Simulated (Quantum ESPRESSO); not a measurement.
# Carriers in Na3SF (invented, antiperovskite type), part 5 of 6

Aim: where do the bands of Na3SF (invented, antiperovskite type) have their extrema, how heavy are electrons and holes, and what Seebeck coefficient follows?

Quantum ESPRESSO 7.5; DFT PBEsol, scalar-relativistic, plane waves, GBRV ultrasoft pseudopotentials.

So far, gap on the ground-state mesh (eV): step 2 (a first look on a coarse mesh) 1.97; step 3 (relaxing cell and atoms, occupations fixed, SCF threshold …) 2.64. The relaxed cell has a = 5.143 Å (conventional setting).

### 7. Effective masses

The curvature is taken from levels at small steps around each extremum, in 13 directions and at two step lengths.

The input, bands.in:

```
&control
  verbosity = 'high'
   calculation = 'bands'
   prefix = 'x'
   outdir = './tmp'
   pseudo_dir = './pseudo'
/
&system
  nbnd = 31
   ibrav = 0
   nat = 5
   ntyp = 3
   ecutwfc = 45.0
   ecutrho = 270.0
   occupations = 'fixed'
/
&electrons
  diago_full_acc = .true.
  diago_thr_init = 1.0d-9
   conv_thr = 1.0d-12
   mixing_beta = 0.7
   electron_maxstep = 100
/
ATOMIC_SPECIES
 F      18.9984  F.upf
 S      32.0600  S.upf
 Na     22.9898  Na.upf
CELL_PARAMETERS angstrom
     5.143499775    0.000000000    0.000000000
     0.000000000    5.143499775    0.000000000
     0.000000000    0.000000000    5.143499775
ATOMIC_POSITIONS crystal
 F      0.000000000   0.000000000   0.000000000
 S      0.500000000   0.500000000   0.500000000
 Na     0.500000000   0.500000000   0.000000000
 Na     0.500000000   0.000000000   0.500000000
 Na     0.000000000   0.500000000   0.500000000
K_POINTS crystal
 106
   0.000000000  0.000000000  0.000000000 1
   0.006548907  0.000000000  0.000000000 1
   0.000000000  0.006548907  0.000000000 1
   0.000000000  0.000000000  0.006548907 1
   0.004630777  0.004630777  0.000000000 1
   0.004630777 -0.004630777  0.000000000 1
   0.004630777  0.000000000  0.004630777 1
   0.004630777  0.000000000 -0.004630777 1
      [... 98 more points cut here ...]
```

On the command line:

```console
$ OMP_NUM_THREADS=1 mpirun -n 4 pw.x -nk 4 -in bands.in > bands.out
```

What it wrote:

```text
[banner, memory and clock lines left out]
Program PWSCF v.7.5

     Atomic positions and unit cell read from directory:
     ./tmp/x.save/

     Message from routine setup:
     using ibrav=0 with symmetry is DISCOURAGED, use correct ibrav instead

     G-vector sticks info

     bravais-lattice index     =            0
     lattice parameter (alat)  =       9.7198  a.u.
     unit-cell volume          =     918.2750 (a.u.)^3
     number of atoms/cell      =            5
     number of atomic types    =            3
     number of electrons       =        40.00
     number of Kohn-Sham states=           31
     kinetic-energy cutoff     =      45.0000  Ry
     charge density cutoff     =     270.0000  Ry
     Exchange-correlation= SLA  PW   PSX  PSC
                           (   1   4  10   8   0   0   0)

     celldm(1)=   9.719806  celldm(2)=   0.000000  celldm(3)=   0.000000
     celldm(4)=   0.000000  celldm(5)=   0.000000  celldm(6)=   0.000000

     crystal axes: (cart. coord. in units of alat)
               a(1) = (   1.000000   0.000000   0.000000 )
               a(2) = (   0.000000   1.000000   0.000000 )
               a(3) = (   0.000000   0.000000   1.000000 )

     reciprocal axes: (cart. coord. in units 2 pi/alat)
               b(1) = (  1.000000  0.000000  0.000000 )
               b(2) = (  0.000000  1.000000  0.000000 )
               b(3) = (  0.000000  0.000000  1.000000 )

     PseudoPot. # 1 for F  read from file:
     ./pseudo/F.upf
     Pseudo is Ultrasoft, Zval =  7.0
     Using radial grid of  799 points,  4 beta functions with:
                l(1) =   0
                l(2) =   0
                l(3) =   1
                l(4) =   1
     Q(r) pseudized with  8 coefficients,  rinner =    0.950   0.950   0.950

     PseudoPot. # 2 for S  read from file:
     ./pseudo/S.upf
     Pseudo is Ultrasoft + core correction, Zval =  6.0
     Using radial grid of  907 points,  6 beta functions with:
                l(1) =   0
                l(2) =   0
                l(3) =   1
                l(4) =   1
                l(5) =   2
                l(6) =   2
     Q(r) pseudized with  8 coefficients,  rinner =    1.300   1.300   1.300
                                                       1.300   1.300

     PseudoPot. # 3 for Na read from file:
     ./pseudo/Na.upf
     Pseudo is Ultrasoft, Zval =  9.0
     Using radial grid of  819 points,  5 beta functions with:
                l(1) =   0
                l(2) =   0
                l(3) =   1
                l(4) =   1
                l(5) =   2
     Q(r) pseudized with  8 coefficients,  rinner =    1.250   1.250   1.250
                                                       1.250   1.250

     atomic species   valence    mass     pseudopotential
     F                 7.00    18.99840     F ( 1.00)
     S                 6.00    32.06000     S ( 1.00)
     Na                9.00    22.98980     Na( 1.00)

     48 Sym. Ops., with inversion, found

   Cartesian axes

     site n.     atom                  positions (alat units)
         1        F      tau(   1) = (   0.0000000   0.0000000   0.0000000  )
         2        S      tau(   2) = (   0.5000000   0.5000000   0.5000000  )
         3        Na     tau(   3) = (   0.5000000   0.5000000   0.0000000  )
         4        Na     tau(   4) = (   0.5000000   0.0000000   0.5000000  )
         5        Na     tau(   5) = (   0.0000000   0.5000000   0.5000000  )

   Crystallographic axes

     site n.     atom                  positions (cryst. coord.)
         1        F      tau(   1) = (  0.0000000  0.0000000  0.0000000  )
         2        S      tau(   2) = (  0.5000000  0.5000000  0.5000000  )
         3        Na     tau(   3) = (  0.5000000  0.5000000  0.0000000  )
         4        Na     tau(   4) = (  0.5000000  0.0000000  0.5000000  )
         5        Na     tau(   5) = (  0.0000000  0.5000000  0.5000000  )

     number of k points=   106
                       cart. coord. in units 2pi/alat
        k(    1) = (   0.0000000   0.0000000   0.0000000), wk =   0.0188679
        k(    2) = (   0.0065489   0.0000000   0.0000000), wk =   0.0188679
        k(    3) = (   0.0000000   0.0065489   0.0000000), wk =   0.0188679
        k(    4) = (   0.0000000   0.0000000   0.0065489), wk =   0.0188679
        k(    5) = (   0.0046308   0.0046308   0.0000000), wk =   0.0188679
        k(    6) = (   0.0046308  -0.0046308   0.0000000), wk =   0.0188679
        [...]

                       cryst. coord.
        k(    1) = (   0.0000000   0.0000000   0.0000000), wk =   0.0188679
        k(    2) = (   0.0065489   0.0000000   0.0000000), wk =   0.0188679
        k(    3) = (   0.0000000   0.0065489   0.0000000), wk =   0.0188679
        k(    4) = (   0.0000000   0.0000000   0.0065489), wk =   0.0188679
        k(    5) = (   0.0046308   0.0046308   0.0000000), wk =   0.0188679
        k(    6) = (   0.0046308  -0.0046308   0.0000000), wk =   0.0188679
        [...]

     Dense  grid:    68891 G-vectors     FFT dimensions: (  54,  54,  54)

     Smooth grid:    37529 G-vectors     FFT dimensions: (  45,  45,  45)

     Dynamical RAM for                 wfc:       2.21 MB

     Dynamical RAM for     wfc (w. buffer):       2.21 MB

     Dynamical RAM for           str. fact:       3.15 MB

     Dynamical RAM for           local pot:       0.00 MB

     Dynamical RAM for          nlocal pot:       4.64 MB

     Dynamical RAM for                qrad:       3.96 MB

     Dynamical RAM for          rho,v,vnew:       6.76 MB

     Dynamical RAM for           G-vectors:       4.23 MB

     Dynamical RAM for          h,s,v(r/c):       0.18 MB

     Dynamical RAM for          <psi|beta>:       0.03 MB

     Dynamical RAM for                 psi:       4.43 MB

     Dynamical RAM for                hpsi:       4.43 MB

     Dynamical RAM for                spsi:       4.43 MB

     Dynamical RAM for      wfcinit/wfcrot:       4.45 MB

     Dynamical RAM for           addusdens:      50.46 MB

     The potential is recalculated from file :
     ./tmp/x.save/charge-density

     Starting wfcs are   23 randomized atomic wfcs +    8 random wfcs

     Band Structure Calculation
     Davidson diagonalization with overlap

     Computing kpt #:     1  of    27 on this pool

     Computing kpt #:     2  of    27 on this pool

     Computing kpt #:     3  of    27 on this pool

     Computing kpt #:     4  of    27 on this pool

     Computing kpt #:     5  of    27 on this pool

     Computing kpt #:     6  of    27 on this pool

     Computing kpt #:     7  of    27 on this pool
     c_bands:  2 eigenvalues not converged

     Computing kpt #:     8  of    27 on this pool

     Computing kpt #:     9  of    27 on this pool

     Computing kpt #:    10  of    27 on this pool

     Computing kpt #:    11  of    27 on this pool

     Computing kpt #:    12  of    27 on this pool

     Computing kpt #:    13  of    27 on this pool

     Computing kpt #:    14  of    27 on this pool

     Computing kpt #:    15  of    27 on this pool

     Computing kpt #:    16  of    27 on this pool

[...]
Computing kpt #:    20  of    27 on this pool

     Computing kpt #:    21  of    27 on this pool

     Computing kpt #:    22  of    27 on this pool

     Computing kpt #:    23  of    27 on this pool

     Computing kpt #:    24  of    27 on this pool

     Computing kpt #:    25  of    27 on this pool

     Computing kpt #:    26  of    27 on this pool

     Computing kpt #:    27  of    27 on this pool

     ethr =  1.00E-09,  avg # of iterations = 64.1

     End of band structure calculation

          k = 0.0000 0.0000 0.0000 (  4697 PWs)   bands (ev):

   -50.4049 -50.4018 -50.4018 -22.5273 -22.5273 -22.5273 -22.5172 -22.5172
   -22.5172 -22.4531 -22.4531 -22.4531 -18.8319 -10.3191  -0.8717  -0.8717
    -0.8717  -0.4093  -0.4093  -0.4093   2.2281   5.8432   5.8432   8.4435
     8.4435   8.4435   8.4712   8.4712   8.4712  10.9970  10.9970

          k = 0.0065 0.0000 0.0000 (  4697 PWs)   bands (ev):

   -50.4049 -50.4018 -50.4018 -22.5273 -22.5273 -22.5273 -22.5172 -22.5172
   -22.5172 -22.4531 -22.4531 -22.4531 -18.8319 -10.3191  -0.8719  -0.8717
    -0.8717  -0.4096  -0.4093  -0.4093   2.2287   5.8432   5.8434   8.4254
     8.4254   8.4436   8.4709   8.4890   8.4890  10.9879  10.9979

          k = 0.0000 0.0065 0.0000 (  4697 PWs)   bands (ev):

   -50.4049 -50.4018 -50.4018 -22.5273 -22.5273 -22.5273 -22.5172 -22.5172
   -22.5172 -22.4531 -22.4531 -22.4531 -18.8319 -10.3191  -0.8719  -0.8717
    -0.8717  -0.4096  -0.4093  -0.4093   2.2287   5.8432   5.8434   8.4254
     8.4254   8.4436   8.4709   8.4890   8.4890  10.9879  10.9979

          k = 0.0000 0.0000 0.0065 (  4697 PWs)   bands (ev):

   -50.4049 -50.4018 -50.4018 -22.5273 -22.5273 -22.5273 -22.5172 -22.5172
   -22.5172 -22.4531 -22.4531 -22.4531 -18.8319 -10.3191  -0.8719  -0.8717
    -0.8717  -0.4096  -0.4093  -0.4093   2.2287   5.8432   5.8434   8.4254
     8.4254   8.4436   8.4709   8.4890   8.4890  10.9879  10.9979

     [... levels at further points cut ...]
          k = 0.0142-0.0142-0.0142 (  4701 PWs)   bands (ev):

   -50.4049 -50.4018 -50.4018 -22.5273 -22.5272 -22.5272 -22.5172 -22.5172
   -22.5172 -22.4532 -22.4530 -22.4530 -18.8319 -10.3186  -0.8726  -0.8726
    -0.8705  -0.4136  -0.4098  -0.4098   2.2358   5.8448   5.8448   8.3313
     8.3912   8.3912   8.5205   8.5205   8.5783  10.9497  10.9497

     XML data file, pseudopotentials, collected wavefunctions
```

Run time: 48 s. Hardware: 4 MPI ranks of Arm Neoverse V2, shared host; peak memory 0.11 GiB; 3.2 min of CPU time.

This step gave:

| Item | Value |
| --- | --- |
| gap | 2.637 eV |
| least direct gap at the extrema | 2.637 eV |

Principal masses from central differences at 0.008 and 0.03 1/Å; none where several bands meet, where no mass tensor could be fitted or where the gap at the point is too small for a parabola; 0.04 and 0.08 1/Å away from Γ, extrapolated to zero step, since the plane-wave count jumps with k. Band extrema:

```
      band  point  k1  k2  k3  valleys in the zone  degeneracy  E - E_VBM (eV)  direct gap there (eV)  m1 (m_e)  m2 (m_e)  m3 (m_e)  DOS mass of one valley (m_e)  conductivity mass (m_e)  non-parabolicity (1/eV)
conduction      Γ   0   0   0                    1           1           2.637                  2.637     0.443     0.443     0.443                         0.443                    0.443                        -
   valence      Γ   0   0   0                    1           3               0                  2.637         -         -         -                             -                        -                        -
```

Cartesian directions of the cell. Directional masses, by row:

| band | point | branch from the edge | offset from the edge (eV) | m along 100 (m_e) | m along 010 (m_e) | m along 001 (m_e) | m along 110 (m_e) | m along 101 (m_e) | m along 011 (m_e) | m along 111 (m_e) |
| --- | --- | --- | --- | --- | --- | --- | --- | --- | --- | --- |
| conduction | Γ | 1 | 0 | 0.443 | 0.443 | 0.443 | 0.443 | 0.443 | 0.443 | 0.443 |
| valence | Γ | 1 | 0 | 5.48 | 5.48 | 5.48 | 8.09 | 8.09 | 8.09 | 6.98 |
| valence | Γ | 2 | 0 | 5.48 | 5.48 | 5.48 | 5.49 | 5.49 | 5.49 | 6.98 |
| valence | Γ | 3 | 0 | 0.844 | 0.844 | 0.844 | 0.803 | 0.803 | 0.803 | 0.791 |

The band alignment (eV, zero at the valence-band maximum):

```
              energy (eV)
conduction Γ         2.64
   valence Γ         0.00
   valence Γ         0.00
   valence Γ         0.00
```

The refined gap is 2.637 eV, within a few meV of the value on the ground-state mesh. The valence top is threefold here, which spin–orbit coupling would split.

(Part 5 of 6 ends here.)

[Launcher and loader lines and one remark on files are left out of these logs.]

[Logs are printed without paths, hosts, clocks, repeated set-up lines and the standing remarks that a program may print on its own settings, such as how far it seeks lower states.]

[Hosts, paths, dates, database ids (printed as entryN), source tags and the programs' standing remarks are cut or masked in the printed files.]
